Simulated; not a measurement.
## 2H-WSSe bilayer (2H stacking) in a perpendicular field

Wanted: the out-of-plane response of the 2H-WSSe bilayer (2H stacking). A positive field points along +c.

Program: an electronic-structure code. Level of theory: plane-wave DFT, PBE-D3(BJ), built-in PAW. Results are calculated unless marked as measured.

**1. The structure**

The cell holds 6 atoms: 2 Se, 2 W and 2 S. Cell: a = 3.250 Å, b = 3.250 Å, c = 51.560 Å, α = 90.0°, β = 90.0°, γ = 120.0°. Regions: layer 1: 2H-WSSe, 3 atoms (1 Se, 1 W and 1 S); layer 2: 2H-WSSe, 3 atoms (1 Se, 1 W and 1 S). Vacuum lies along c.

**2. Relaxing the slab**

The starting cell is a guess, so the in-plane lattice and the atoms are relaxed first, with the slab cut off from its images along the normal.

Input file input.yaml:

```yaml
crystal:
  lattice:
    - [3.25, 0.0, 0.0]
    - [-1.625, 2.8145825623, 0.0]
    - [0.0, 0.0, 51.5596256159]
  atoms:
    - { symbol: Se, position: [0.3333333333, 0.6666666667, 0.400507175] }
    - { symbol: W, position: [0.0, 0.0, 0.4375656275] }
    - { symbol: S, position: [0.3333333333, 0.6666666667, 0.4704225936] }
    - { symbol: Se, position: [0.0, 0.0, 0.5295774064] }
    - { symbol: W, position: [0.3333333333, 0.6666666667, 0.5666358588] }
    - { symbol: S, position: [0.0, 0.0, 0.599492825] }
  periodic: [true, true, false]
kpoints:
  mp_grid: { grid: [12, 12, 1] }
hamiltonian:
  xc: pbe
  dispersion: d3bj
scf:
  occupations: { method: fermi_dirac, width: 0.05 }
  convergence: { dr2_threshold: 1.0e-09 }
relax:
  f_tol: 0.004
  max_steps: 90
  cell: {}
output:
  write_potential: true
  write_density: true
  volumetric_format: npy
```

On the command line:

```sh
> dft run input.yaml --threads 4 --pin off --max-ram 8192MiB --backend cpu --events-out ev --progress --plain --runs-dir out
```

Numbers of over 12 decimals in the logs are rounded to 6 here.

Output:

```text
Warning: relax.cell: scf.convergence.dr2_threshold = 1e-9 eV is looser than the 1.46180155347e-10 eV advised for a relaxation that steers and ends on the stress (1e-10 eV for each atom of the cell: 6, times the square of relax.cell.stress_2d_tol = 0.05 N/m over 20.3 Å (the atoms' height at the walk's start and 5 Å past either face), 2.468e-2 GPa, over a crystal's default 0.05). What an SCF threshold leaves in a stress goes as its square root, and in the free energy as the threshold itself, and one threshold admits the most on a small cell: [figures from the program's tests cut] Set scf.convergence.dr2_threshold to 1.46180155347e-10 eV or tighter. [rest of the remark cut]
Engine: dft, x86_64-unknown-linux-gnu
Pseudopotentials: kind: paw
Pseudopotential: Se, paw, valence charge 16, recommended cutoff 420 eV (normal), Se.paw
Pseudopotential: W, paw, valence charge 14, recommended cutoff 420 eV (normal), W.paw
Pseudopotential: S, paw, valence charge 6, recommended cutoff 420 eV (normal), S.paw
Functional definition: PBE
  parameter kappa = 0.804
  parameter beta = 0.066725
  exchange = pbe_x(kappa = kappa, mu = beta*pi^2/3)
  correlation = pbe_c(beta = beta)
Crystal: 6 atoms, lattice volume = 471.636 Å³
Basis set: ecut = 420 eV, 9425 PW (Γ), exchange–correlation on 48×48×720 points (8 copies of the dense FFT grid, shifted against one another)
Bands: 44, of which v1, the nominal top of the filled ones, is band 36 counted from 1 (35 counted from 0)
Symmetry: 6 space group operations
Space group: P3m1 (ITA 156), of the structure as read, at distance tolerance 7.8e-5 Å
k-points: 19 of 144 (time reversal used)
Non-local potential: Se, projectors of the file, l = 0: 2, l = 1: 2, l = 2: 3, l = 3: 1
Non-local potential: W, projectors of the file, l = 0: 3, l = 1: 2, l = 2: 2, l = 3: 1
Non-local potential: S, projectors of the file, l = 0: 2, l = 1: 2, l = 2: 2
PAW form: soft (Blöchl's): semilocal exchange-correlation on the pseudo side does not see the compensation charge
PAW one-centre angular grid: Se, 590 points (default); XC on 64 Gauss nodes
PAW one-centre angular grid: W, 590 points (default); XC on 64 Gauss nodes
PAW one-centre angular grid: S, 110 points (default); XC on 64 Gauss nodes
Initial density: superposition of atomic densities (neutral atoms: chi_scale 0, normalization atom), corrected by the library's trained network
Initial wavefunctions: pseudopotential atomic-orbital guess
Functional: x = pbe(κ = 0.804, μ = 0.219515), c = pbe(β = 0.066725)
SCF iter   1: F=—  HF=-33517.205468 eV  |F-HF|=—  |Δ(HF+E_count)|=         —  Δρ=3.16e-3  dr2=2.25e-1  ethr=1.77e-3  ⟨swp⟩=14.3  Hψ=4898  notcnv=0
preconditioner: auto → Resta (q_TF=auto, 1.995 Å⁻¹)  ε∞=2.7  [insulator: Δε(μ)=0.790 eV  Ē_g=7.770 eV  σ=0.050 eV  W_gap=1.00  n_scr=32 (ndim 8)  ℏωp=10.3 eV  f_vac=0.729  D(μ)=0.00/eV (n_scr^D=0)  ε∞_Penn≈2.7  vacuum switching on, ρ_ref=4.4e-3 e/Å³]
SCF iter   2: F=—  HF=-33517.243103 eV  |F-HF|=—  |Δ(HF+E_count)|=   3.76e-2  Δρ=3.65e-3  dr2=6.99e-1  ethr=3.12e-4  ⟨swp⟩=4.1  Hψ=1658  notcnv=0  defer=44  recentre
SCF iter   3: F=—  HF=-33517.195399 eV  |F-HF|=—  |Δ(HF+E_count)|=   4.77e-2  Δρ=1.82e-3  dr2=2.94e-2  ethr=3.12e-4  ⟨swp⟩=3.5  Hψ=1492  notcnv=0  defer=38
SCF iter   4: F=—  HF=-33517.199377 eV  |F-HF|=—  |Δ(HF+E_count)|=   3.98e-3  Δρ=6.90e-4  dr2=9.62e-3  ethr=4.08e-5  ⟨swp⟩=3.1  Hψ=1525  notcnv=0  defer=29
SCF iter   5: F=—  HF=-33517.198883 eV  |F-HF|=—  |Δ(HF+E_count)|=   4.94e-4  Δρ=2.48e-4  dr2=1.38e-3  ethr=1.34e-5  ⟨swp⟩=2.7  Hψ=1140  notcnv=0  defer=29
SCF iter   6: F=—  HF=-33517.198860 eV  |F-HF|=—  |Δ(HF+E_count)|=   2.32e-5  Δρ=1.59e-4  dr2=1.82e-4  ethr=1.92e-6  ⟨swp⟩=2.9  Hψ=1234  notcnv=0  defer=29
SCF iter   7: F=—  HF=-33517.198877 eV  |F-HF|=—  |Δ(HF+E_count)|=   1.78e-5  Δρ=8.49e-5  dr2=1.01e-4  ethr=2.52e-7  ⟨swp⟩=2.9  Hψ=1648  notcnv=0  defer=29
SCF iter   8: F=—  HF=-33517.198884 eV  |F-HF|=—  |Δ(HF+E_count)|=   6.42e-6  Δρ=3.31e-5  dr2=9.74e-6  ethr=1.40e-7  ⟨swp⟩=2.6  Hψ=1123  notcnv=0  defer=29
SCF iter   9: F=—  HF=-33517.198859 eV  |F-HF|=—  |Δ(HF+E_count)|=   2.46e-5  Δρ=1.96e-5  dr2=6.45e-6  ethr=1.35e-8  ⟨swp⟩=3.6  Hψ=1644  notcnv=0  defer=29
SCF iter  10: F=—  HF=-33517.198730 eV  |F-HF|=—  |Δ(HF+E_count)|=   1.29e-4  Δρ=6.29e-6  dr2=8.73e-7  ethr=8.96e-9  ⟨swp⟩=2.6  Hψ=1212  notcnv=0  defer=29
SCF iter  11: F=—  HF=-33517.198730 eV  |F-HF|=—  |Δ(HF+E_count)|=   2.31e-8  Δρ=2.65e-6  dr2=4.06e-8  ethr=1.21e-9  ⟨swp⟩=3.0  Hψ=1299  notcnv=0  defer=29
SCF iter  12: F=—  HF=-33517.198730 eV  |F-HF|=—  |Δ(HF+E_count)|=   5.45e-8  Δρ=8.29e-7  dr2=6.26e-9  ethr=5.64e-11  ⟨swp⟩=3.4  Hψ=1849  notcnv=0  defer=29
SCF iter  13: F=—  HF=-33517.198730 eV  |F-HF|=—  |Δ(HF+E_count)|=   8.25e-9  Δρ=3.61e-7  dr2=3.88e-9  ethr=8.69e-12  ⟨swp⟩=3.1  Hψ=1787  notcnv=0  defer=29
SCF iter  14: F=-33517.198730 eV  HF=-33517.198730 eV  |F-HF|=5.24e-10  |Δ(HF+E_count)|=   2.15e-9  Δρ=1.10e-7  dr2=2.09e-10  ethr=1.39e-12  ⟨swp⟩=11.4  Hψ=6843  notcnv=0
SCF 1 converged in 14 iterations: F = -33517.198730 eV  dr2 = 2.09e-10
  greatest PAW one-centre occupation: 1.000 electrons in one spin orbital (limit 2), on the Se atom at site 3 (counted from 0), in its partial waves of l = 2
relax step   1: F+E_penalty+E_count = -33517.19872989 eV  Δ(F+E_penalty+E_count) = +0.000e0 eV  max|allowed force component| = 2.706e0 eV/Å  Δτ_max = 0.0000 Å  P = -13.350 N/m  Ω = 471.636 Å³  fix = [c, alpha, beta]  reactions: c +0.000 N/m  (14 SCF iters, accepted)
Crystal: 6 atoms, lattice volume = 464.995 Å³
Basis set: ecut = 420 eV, 9233 PW (Γ), exchange–correlation on 48×48×720 points (8 copies of the dense FFT grid, shifted against one another)
Initial density: handed on by an earlier stage of this run
Initial wavefunctions: those handed on with the density
iter 1 solved again at ethr=6.86e-4 eV; its pass at ethr=3.10e-3 eV (dr2=4.94e-1 eV) is discarded
SCF iter   1: F=—  HF=-33518.298359 eV  |F-HF|=—  |Δ(HF+E_count)|=         —  Δρ=7.49e-3  dr2=5.03e-1  ethr=6.86e-4  ⟨swp⟩=2.1  Hψ=5648  notcnv=0
preconditioner: auto → Resta (q_TF=auto, 1.999 Å⁻¹)  ε∞=2.5  [insulator: Δε(μ)=1.043 eV  Ē_g=8.451 eV  σ=0.050 eV  W_gap=1.00  n_scr=32 (ndim 8)  ℏωp=10.3 eV  f_vac=0.738  D(μ)=0.00/eV (n_scr^D=0)  ε∞_Penn≈2.5  vacuum switching on, ρ_ref=5.2e-3 e/Å³]
SCF iter   2: F=—  HF=-33518.254689 eV  |F-HF|=—  |Δ(HF+E_count)|=   4.37e-2  Δρ=4.65e-3  dr2=2.72e-1  ethr=6.86e-4  ⟨swp⟩=3.8  Hψ=1665  notcnv=0
SCF iter   3: F=—  HF=-33518.214755 eV  |F-HF|=—  |Δ(HF+E_count)|=   3.99e-2  Δρ=2.22e-3  dr2=2.17e-2  ethr=3.78e-4  ⟨swp⟩=3.3  Hψ=1428  notcnv=0  defer=30
[...]
SCF iter   6: F=—  HF=-33518.271436 eV  |F-HF|=—  |Δ(HF+E_count)|=   2.84e-4  Δρ=3.11e-4  dr2=1.31e-3  ethr=1.79e-6  ⟨swp⟩=3.2  Hψ=1780  notcnv=0  defer=20
SCF iter   7: F=—  HF=-33518.271257 eV  |F-HF|=—  |Δ(HF+E_count)|=   1.79e-4  Δρ=1.89e-4  dr2=5.88e-4  ethr=1.79e-6  ⟨swp⟩=3.0  Hψ=1187  notcnv=0  defer=20
SCF iter   8: F=—  HF=-33518.271176 eV  |F-HF|=—  |Δ(HF+E_count)|=   8.09e-5  Δρ=6.74e-5  dr2=2.93e-5  ethr=8.16e-7  ⟨swp⟩=3.1  Hψ=1359  notcnv=0  defer=20
SCF iter   9: F=—  HF=-33518.271102 eV  |F-HF|=—  |Δ(HF+E_count)|=   7.43e-5  Δρ=1.34e-5  dr2=2.01e-6  ethr=4.07e-8  ⟨swp⟩=4.0  Hψ=2010  notcnv=0  defer=20
SCF iter  10: F=—  HF=-33518.270971 eV  |F-HF|=—  |Δ(HF+E_count)|=   1.31e-4  Δρ=9.65e-6  dr2=1.34e-6  ethr=2.79e-9  ⟨swp⟩=3.4  Hψ=1595  notcnv=0  defer=28
SCF iter  11: F=—  HF=-33518.270970 eV  |F-HF|=—  |Δ(HF+E_count)|=   1.35e-7  Δρ=3.37e-6  dr2=1.05e-7  ethr=1.86e-9  ⟨swp⟩=2.8  Hψ=1262  notcnv=0  defer=28
SCF iter  12: F=—  HF=-33518.270971 eV  |F-HF|=—  |Δ(HF+E_count)|=   6.24e-8  Δρ=8.84e-7  dr2=1.27e-8  ethr=1.46e-10  ⟨swp⟩=3.2  Hψ=1468  notcnv=0  defer=30
SCF iter  13: F=—  HF=-33518.270971 eV  |F-HF|=—  |Δ(HF+E_count)|=   5.11e-9  Δρ=6.42e-7  dr2=6.07e-9  ethr=1.76e-11  ⟨swp⟩=3.3  Hψ=1550  notcnv=0  defer=30
SCF iter  14: F=-33518.270971 eV  HF=-33518.270971 eV  |F-HF|=4.95e-10  |Δ(HF+E_count)|=   1.22e-9  Δρ=2.65e-7  dr2=9.37e-10  ethr=1.39e-12  ⟨swp⟩=11.8  Hψ=6931  notcnv=0
SCF 3 converged in 14 iterations: F = -33518.270971 eV  dr2 = 9.37e-10
relax step   3: F+E_penalty+E_count = -33518.27097054 eV  Δ(F+E_penalty+E_count) = -5.832e-2 eV  max|allowed force component| = 7.104e-2 eV/Å  Δτ_max = 0.1942 Å  P = +0.040 N/m  Ω = 461.478 Å³  energy of the carried Pulay correction = +3.732e-4 eV  fix = [c, alpha, beta]  reactions: c +0.000 N/m  (14 SCF iters, accepted)
[...]
relax step   4: F+E_penalty+E_count = -33518.27053323 eV  Δ(F+E_penalty+E_count) = +4.373e-4 eV  max|allowed force component| = 4.020e-2 eV/Å  Δτ_max = 0.0758 Å  P = +0.024 N/m  Ω = 462.750 Å³  energy of the carried Pulay correction = +3.260e-4 eV  fix = [c, alpha, beta]  (14 SCF iters, rejected (line search))
[...]
relax step   5: F+E_penalty+E_count = -33518.27240513 eV  Δ(F+E_penalty+E_count) = -1.435e-3 eV  max|allowed force component| = 4.858e-3 eV/Å  Δτ_max = 0.0271 Å  P = +0.044 N/m  Ω = 462.293 Å³  energy of the carried Pulay correction = +3.429e-4 eV  fix = [c, alpha, beta]  reactions: c +0.000 N/m  (12 SCF iters, accepted)
[...]
relax step   6: F+E_penalty+E_count = -33518.27246291 eV  Δ(F+E_penalty+E_count) = -5.777e-5 eV  max|allowed force component| = 2.983e-3 eV/Å  Δτ_max = 0.0090 Å  P = -0.011 N/m  Ω = 462.469 Å³  energy of the carried Pulay correction = +3.364e-4 eV  fix = [c, alpha, beta]  reactions: c -0.000 N/m  (10 SCF iters, accepted)
Initial wavefunctions: pseudopotential atomic-orbital guess (no wavefunctions were taken with the density)
iter 1 solved again at ethr=1.73e-7 eV; its pass at ethr=3.10e-3 eV (dr2=1.25e-4 eV) is discarded
SCF iter   1: F=—  HF=-33518.272229 eV  |F-HF|=—  |Δ(HF+E_count)|=         —  Δρ=1.57e-5  dr2=1.64e-7  ethr=1.73e-7  ⟨swp⟩=7.1  Hψ=9661  notcnv=0
preconditioner: auto → Resta (q_TF=auto, 2.001 Å⁻¹)  ε∞=2.5  [insulator: Δε(μ)=1.009 eV  Ē_g=8.571 eV  σ=0.050 eV  W_gap=1.00  n_scr=32 (ndim 8)  ℏωp=10.4 eV  f_vac=0.744  D(μ)=0.00/eV (n_scr^D=0)  ε∞_Penn≈2.5  vacuum switching on, ρ_ref=5.3e-3 e/Å³]
SCF iter   2: F=—  HF=-33518.272076 eV  |F-HF|=—  |Δ(HF+E_count)|=   1.53e-4  Δρ=8.05e-6  dr2=4.61e-8  ethr=2.28e-10  ⟨swp⟩=4.6  Hψ=2379  notcnv=0
SCF iter   3: F=—  HF=-33518.272076 eV  |F-HF|=—  |Δ(HF+E_count)|=   3.23e-8  Δρ=1.96e-6  dr2=5.80e-8  ethr=6.41e-11  ⟨swp⟩=3.0  Hψ=1767  notcnv=0
SCF iter   4: F=—  HF=-33518.272076 eV  |F-HF|=—  |Δ(HF+E_count)|=   5.06e-9  Δρ=8.41e-7  dr2=8.81e-9  ethr=6.41e-11  ⟨swp⟩=3.3  Hψ=1313  notcnv=0
SCF iter   5: F=-33518.272076 eV  HF=-33518.272076 eV  |F-HF|=3.78e-10  |Δ(HF+E_count)|=  1.46e-10  Δρ=3.76e-7  dr2=7.66e-10  ethr=1.39e-12  ⟨swp⟩=16.3  Hψ=8064  notcnv=0
SCF 7 converged in 5 iterations: F = -33518.272076 eV  dr2 = 7.66e-10
relax step   7: F+E_penalty+E_count = -33518.27207598 eV  Δ(F+E_penalty+E_count) = +3.869e-4 eV  max|allowed force component| = 2.930e-3 eV/Å  Δτ_max = 0.0000 Å  P = -0.006 N/m  Ω = 462.469 Å³  fix = [c, alpha, beta]  reactions: c -0.000 N/m  stress off target by 6.11e-3 N/m on what of the cell is left free  SCF on the basis re-selected at this cell (its energy is not comparable with the rows above)  (5 SCF iters)
basis re-selected at this cell: Δ(F+E_penalty+E_count) = +3.869e-4 eV, ΔP = +0.005 N/m vs the last step (what re-selecting the basis moved, of the pressure what is left beyond the Pulay correction that the steps carried, after the strain that the cell walked since its last selection, with what the two solves' SCF thresholds leave and, on support functions, any second-order correction that the steps lacked; it is no m [...]
SCF converged after 5 iterations
Free energy (F): -33518.272076 eV
Harris-Foulkes:  -33518.272076 eV  (|F-HF|=3.78e-10)
Internal energy: -33518.272074 eV  (E = F + TS)
E sigma→0 (E₀):  -33518.272075 eV
Entropy (-TS):   -0.000002 eV (-0.000 meV/atom)
Fermi energy:    -4.513477 eV
--- Per-component energies (eV) ---
  E_band       = -2284.516104
  E_kinetic    = 1356.262396
  E_local      = -478204.542422  (includes V_loc(G=0)·N_el)
  E_nonlocal   = -1132.740721
  E_hartree    = 238185.680624
  E_xc         = -938.876844
  E_vxc        = -852.059164  (∫ρ·V_xc dr)
  E_paw        = -22148.535216  (= ΣΔE_a)
  E_vpaw       = 177.207263  (= ΣTr[D̂ρ^β])
  E_aug_tail   = -0.001324  (compensation charges beyond the density's cutoff)
  E_ewald      = 229366.803959
  E_disp       = -2.322527  (pairwise vdW)
  E_smearing   = -0.000002  (= −TS)
  E_closure    = -0.000000  (closes the sum)
  Σ components = -33518.272076   (vs F -33518.272076, Δ=0.00e0)
--- Forces (eV/Å), atoms counted from 1 ---
  atom   1  Se     0.00000000     0.00000000     0.00256495
  atom   2  W      0.00000000     0.00000000    -0.00156644
  atom   3  S     -0.00000000     0.00000000    -0.00259943
  atom   4  Se     0.00000000     0.00000000     0.00292884
  atom   5  W      0.00000000     0.00000000     0.00120357
  atom   6  S      0.00000000    -0.00000000    -0.00253708
  max |Σ_I F_I| component: 5.59e-6 eV/Å
--- 2D stress c σ (N/m, compression-positive) ---
       -0.006113       0.000000       0.000000
       -0.000000      -0.006113       0.000000
        0.000000       0.000000      -0.000000
  P = ½ c Tr σ = -0.0061 N/m
--- Band table (eV; the first three rows and the last of 19) ---
  k-point 0: bands = [... 32 lower, -6.2861, -6.2861, -5.6723, -4.9819, -2.7659, -2.7659, -2.5018, -2.5018, ... 4 higher]
  k-point 1: bands = [... 32 lower, -6.4417, -6.3671, -5.6727, -5.1110, -2.9278, -2.8202, -2.7260, -2.4740, ... 4 higher]
  k-point 2: bands = [... 32 lower, -6.7112, -6.5329, -5.9617, -5.4592, -3.4941, -2.9657, -2.9566, -2.5573, ... 4 higher]
  k-point 18: bands = [... 32 lower, -7.9715, -7.4424, -5.7348, -5.0858, -3.8981, -3.2473, -2.8236, -1.9404, ... 4 higher]
  the weakly bound empty levels are not read free of the cell's end (no_gap_told)
--- Relaxed structure (6 steps of the walk, 5 accepted, 1 SCFs on fresh bases) ---
  F+E_penalty+E_count = -33518.27207598 eV   max|allowed force component| = 2.930e-3 eV/Å   (the final SCF, on the basis selected at the relaxed cell)
  cell:  # Å, volume = 462.4692 Å³
    - [3.218261, 0, 0]
    - [-1.609130, 2.787095, 0]
    - [0, 0, 51.5596256159]
  atoms:
    - { symbol: Se, position: [0.333333, 0.666667, 0.407999] }
    - { symbol: W, position: [0, -2.775557561562891e-17, 0.441334] }
    - { symbol: S, position: [0.333333, 0.666667, 0.471235] }
    - { symbol: Se, position: [0, -2.775557561562891e-17, 0.529020] }
    - { symbol: W, position: [0.333333, 0.666667, 0.562340] }
    - { symbol: S, position: [0, -2.775557561562891e-17, 0.592274] }
```

Elapsed: 3.8 min, on 4 threads of Intel Xeon at 2.50GHz (Skylake/Cascade Lake), shared host; peak memory 1 GiB.

Step by step:

```tsv
step	energy less that of the first step (eV)	largest force component (eV/Å)	volume (Å³)
1	0.0000	2.7061	471.64
2	-1.0139	0.9361	464.99
3	-1.0722	0.0710	461.48
4	-1.0718	0.0402	462.75
5	-1.0737	0.0049	462.29
6	-1.0737	0.0030	462.47
7*	-1.0733	0.0029	462.47
```

Relaxation steps marked * repeat the geometry before them on a plane-wave basis chosen anew for their cell, so energy and pressure can jump there. Relaxation step 4 was tried and not accepted.

Forces are held to the 6 operations that the run works with; a distortion that breaks them can't arise in this run.

```tsv
cell as run	before	after	change
a (Å)	3.250	3.218	-1.0 %
b (Å)	3.250	3.218	-1.0 %
```

The atoms that moved most (Å, along periodic axes as changes of fractional coordinates times the final cell, across vacuum about the mean position):

```tsv
atom	dx	dy	dz	length
Se1	0.000	0.000	0.386	0.386
S6	0.000	0.000	-0.372	0.372
W5	0.000	0.000	-0.222	0.222
W2	0.000	0.000	0.194	0.194
S3	0.000	0.000	0.042	0.042
Se4	0.000	0.000	-0.029	0.029
```

The relaxed structure:

```cif
data_structure
_symmetry_space_group_name_H-M 'P 1'
_symmetry_Int_Tables_number 1
_cell_length_a 3.2183
_cell_length_b 3.2183
_cell_length_c 51.5596
_cell_angle_alpha 90.000
_cell_angle_beta 90.000
_cell_angle_gamma 120.000
_cell_volume 462.47
loop_
_atom_site_label
_atom_site_type_symbol
_atom_site_fract_x
_atom_site_fract_y
_atom_site_fract_z
_atom_site_occupancy
Se1 Se 0.33333 0.66667 0.40800 1
W2 W 0.00000 0.00000 0.44133 1
S3 S 0.33333 0.66667 0.47123 1
Se4 Se 0.00000 0.00000 0.52902 1
W5 W 0.33333 0.66667 0.56234 1
S6 S 0.00000 0.00000 0.59227 1
```

The lattice constant a goes from 3.250 to 3.218 Å.

(Continued in part 2 of 3.)

[Logs are printed without paths, hosts, clocks, repeated set-up lines and the standing remarks that a program may print on its own settings, such as how far it seeks lower states.]

[Hosts, paths, dates, database ids (printed as entryN), source tags and the programs' standing remarks are cut or masked in the printed files.]

[Maps of the electrostatic potential energy from the program leave out the sawtooth potential of an applied field or a dipole correction, so their vacuum need not be flat; planar profiles and work functions include it.]
